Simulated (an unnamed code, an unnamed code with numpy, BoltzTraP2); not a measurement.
# KAgCl2 (invented, alpha-NaFeO2 type): deformation potentials from strained cells, part 2 of 2

What does a small strain do to the gap and valleys of KAgCl2 (invented, alpha-NaFeO2 type)? The cell was relaxed beforehand at this level; its volume lies 9.0 % under that of the starting entry.

unnamed code; DFT PBE, scalar-relativistic, plane waves, PAW.

So far. Step 5 (Strained cell: uniform, -0.5 %): The pressure is 0.42 GPa.

**8. Strained cell: along z, +0.5 %**

A stretch along z gives the potentials and stresses for that axis.

The cell differs from the one that the last finished run ended in (a 7.169 → 7.204 Å, b 7.169 → 7.204 Å, c 7.172 → 7.204 Å).

input.yaml reads:

```yaml
crystal:
  lattice:
    - [2.1289604597, 1.2291557364, 6.7715185341]
    - [-2.1289604597, 1.2291557364, 6.7715185341]
    - [0.0, -2.4583119471, 6.7715184471]
  atoms:
    - { symbol: K, position: [1.0, 0.0, 0.0] }
    - { symbol: Ag, position: [0.5, 0.5, 0.5] }
    - { symbol: Cl, position: [0.2382482572, 0.2382482572, 0.2382482572] }
    - { symbol: Cl, position: [0.7617517428, 0.7617517428, 0.7617517428] }
kpoints:
  mp_grid: { grid: [6, 6, 6] }
hamiltonian:
  xc: pbe
scf:
  occupations: { method: gaussian, width: 0.01 }
  n_extra_bands: 8
output:
  forces: true
  stress: true
  eigenvalues: true
  eigenstates: { kpoints: [[0.0, 0.0, 0.0], [0.5, 0.5, 0.5]] }
  write_potential: true
  volumetric_format: npy
relax:
  adjacent_minimum: "off"
  f_tol: 0.002
  max_steps: 30
```

On the command line:

```console
> dft run input.yaml --threads 2 --pin off --max-ram 5120MiB --backend cpu --events-out ev --progress --plain --runs-dir out
```

Numbers of over 12 decimals in the logs are rounded to 6 here.

Output:

```text
[...]
Crystal: 4 atoms, lattice volume = 106.319 Å³
Basis set: ecut = 420 eV, 2069 PW (Γ), FFT grids on a1−a2, a2, −a2+a3, exchange–correlation on 60×100×60 points (8 copies of the dense FFT grid, shifted against one another)
Bands: 29, of which v1, the nominal top of the filled ones, is band 21 counted from 1 (20 counted from 0)
Symmetry: 12 space group operations
[...]
--- Relaxed structure (2 steps of the walk, 2 accepted, 0 SCFs on fresh bases) ---
  F+E_penalty+E_count = -11292.03897210 eV   max|allowed force component| = 3.497e-5 eV/Å
  atoms:
    - { symbol: K, position: [1.0, -5.551115123125783e-17, 0.0] }
    - { symbol: Ag, position: [0.5, 0.5, 0.500000] }
    - { symbol: Cl, position: [0.2382482572, 0.2382482572, 0.238248] }
    - { symbol: Cl, position: [0.761752, 0.761752, 0.7617517428] }
[key lines of the parts left out:]
SCF converged after 2 iterations
Free energy (F): -11292.038972 eV
Fermi energy:    5.401989 eV
P = ⅓ Tr σ = -0.1194 GPa (-1.194 kbar)
```

Wall time 3.3 s (2 threads of Intel Xeon Platinum 8488C (Sapphire Rapids), shared host); peak memory 0.48 GiB.

From the run's Fermi level; bands 1 to 21 are filled. Levels at the listed points:

```csv
k1,k2,k3,band 19 (eV),band 20 (eV),band 21 (eV),band 22 (eV),band 23 (eV),band 24 (eV)
0,0,0,-2.458,-1.365,-1.365,1.265,4.111,5.354
0.5,0.5,0.5,-2.432,-1.265,-1.265,2.211,3.453,4.928
```

**9. Strained cell: along z, -0.5 %**

The opposite sign, so that central differences cancel the even orders.

The cell differs from the one that the last finished run ended in (a 7.204 → 7.141 Å, b 7.204 → 7.141 Å, c 7.204 → 7.141 Å, α 34.4 → 34.7°, β 34.4 → 34.7°, γ 34.4 → 34.7°).

Changes to input.yaml since step 8:

```diff
@@ -2,5 +2,5 @@
   lattice:
-    - [2.1289604597, 1.2291557364, 6.7715185341]
-    - [-2.1289604597, 1.2291557364, 6.7715185341]
-    - [0.0, -2.4583119471, 6.7715184471]
+    - [2.1289604597, 1.2291557364, 6.7041402402]
+    - [-2.1289604597, 1.2291557364, 6.7041402402]
+    - [0.0, -2.4583119471, 6.7041401541]
   atoms:
```

Output:

```text
[...]
Crystal: 4 atoms, lattice volume = 105.261 Å³
Basis set: ecut = 420 eV, 2063 PW (Γ), FFT grids on a1−a2, a2, −a2+a3, exchange–correlation on 60×96×60 points (8 copies of the dense FFT grid, shifted against one another)
Bands: 29, of which v1, the nominal top of the filled ones, is band 21 counted from 1 (20 counted from 0)
Symmetry: 12 space group operations
[...]
--- Relaxed structure (2 steps of the walk, 2 accepted, 0 SCFs on fresh bases) ---
  F+E_penalty+E_count = -11292.03896972 eV   max|allowed force component| = 4.100e-4 eV/Å
  atoms:
    - { symbol: K, position: [1.0, 5.551115123125783e-17, 0.0] }
    - { symbol: Ag, position: [0.5, 0.5, 0.5] }
    - { symbol: Cl, position: [0.238248, 0.238248, 0.2382482572] }
    - { symbol: Cl, position: [0.7617517428, 0.7617517428, 0.761752] }
[key lines of the parts left out:]
SCF converged after 2 iterations
Free energy (F): -11292.038970 eV
Fermi energy:    5.512716 eV
P = ⅓ Tr σ = 0.1312 GPa (1.312 kbar)
```

Wall time 3.2 s (2 threads); peak memory 0.47 GiB.

From the run's Fermi level; bands 1 to 21 are filled. Levels at the listed points:

```csv
k1,k2,k3,band 19 (eV),band 20 (eV),band 21 (eV),band 22 (eV),band 23 (eV),band 24 (eV)
0,0,0,-2.475,-1.374,-1.374,1.268,4.093,5.424
0.5,0.5,0.5,-2.45,-1.268,-1.268,2.228,3.466,4.954
```

**10. Deformation potentials**

Levels of different cells share no zero. Differences between bands need none; single edges are taken against a deep semicore band.

This step: DFT PBE, scalar-relativistic, plane waves, PAW (unnamed code with numpy post-processing).

This step gave:

```yaml
modulus_for_uniform_scaling_voigt: 26.6 GPa
conduction_volume_potential: -2.625 eV, from the deepest semicore band
valence_volume_potential: -1.464 eV, from the deepest semicore band
longitudinal_constants: 30.6, 30.6, 34.9 GPa, along x, y and z of the run's Cartesian frame, ions relaxed
effective_acoustic_potentials: 2.7, 2.47 eV, electrons and holes, as the scattering model takes them: the volume part, with a shear part where a uniaxial potential or b and d were obtained; below cubic symmetry the r.m.s. over the strain directions that were run, each counted once
bulk_modulus: 26.4 GPa
volume_deformation_potential_of_the_gap: -1.161 eV, dE_gap/dlnV
pressure_coefficient_of_the_gap: 41.7 meV/GPa
```

Central differences at +-0.005; hydro per unit volume strain; mean over a degenerate set; potential at the nuclei: smooth potential under a Gaussian of 0.2 Å, mean over atoms; neither reference gives absolute potentials. Deformation, by row:

```csv
strain,band,point,kx (Å⁻¹),ky (Å⁻¹),kz (Å⁻¹),"dE/d(strain), from the electrostatic potential at the nuclei (eV)",the same from the deepest semicore band (eV),lowest branch less the mean (eV),highest branch less the mean (eV)
hydro,conduction,Γ,0,0,0,-,-2.625,-,-
hydro,valence,T,0,0,-0.466,-,-1.464,0,0
xx,conduction,Γ,0,0,0,-,-2.47,-,-
xx,valence,T,0,0,-0.466,-,-1.069,-2.488,2.488
zz,conduction,Γ,0,0,0,-,-2.91,-,-
zz,valence,T,0,0,-0.466,-,-2.209,0,0
```

One per cent more volume, by uniform scaling, moves the gap of 2.53 eV by -12 meV.

**11. What came out**

* modulus for uniform scaling (Voigt): 26.6 GPa
* conduction volume potential: -2.625 eV, from the deepest semicore band
* valence volume potential: -1.464 eV, from the deepest semicore band
* longitudinal constants: 30.6, 30.6, 34.9 GPa, along x, y and z of the run's Cartesian frame, ions relaxed
* effective acoustic potentials: 2.7, 2.47 eV, electrons and holes, as the scattering model takes them: the volume part, with a shear part where a uniaxial potential or b and d were obtained; below cubic symmetry the r.m.s. over the strain directions that were run, each counted once
* bulk modulus: 26.4 GPa
* volume deformation potential of the gap: -1.161 eV, dE_gap/dlnV
* pressure coefficient of the gap: 41.7 meV/GPa

**Reading.** The gap changes by -1.16 eV per unit of uniform volume strain, and by 42 meV per GPa of hydrostatic pressure. Uniform shrinking of the cell opens the gap. Differences between bands need no reference. Shifts of a single edge depend on the reference, and the one used here is not absolute. Spin–orbit coupling is left out, which can shift and split bands of the heavier elements. The structure was built on a prototype and is not known to exist; its stability against other structures was not tested. An elastic constant combination is negative: this structure is mechanically unstable. Below cubic symmetry pressure strains the axes unequally, so the pressure coefficient is built from the potentials along the axes and differs from −a/B.

[Launcher and loader lines and one remark on files are left out of these logs.]

[Logs are printed without paths, hosts, clocks, repeated set-up lines and the standing remarks that a program may print on its own settings, such as how far it seeks lower states.]

[Hosts, paths, dates, database ids (printed as entryN), source tags and the programs' standing remarks are cut or masked in the printed files.]
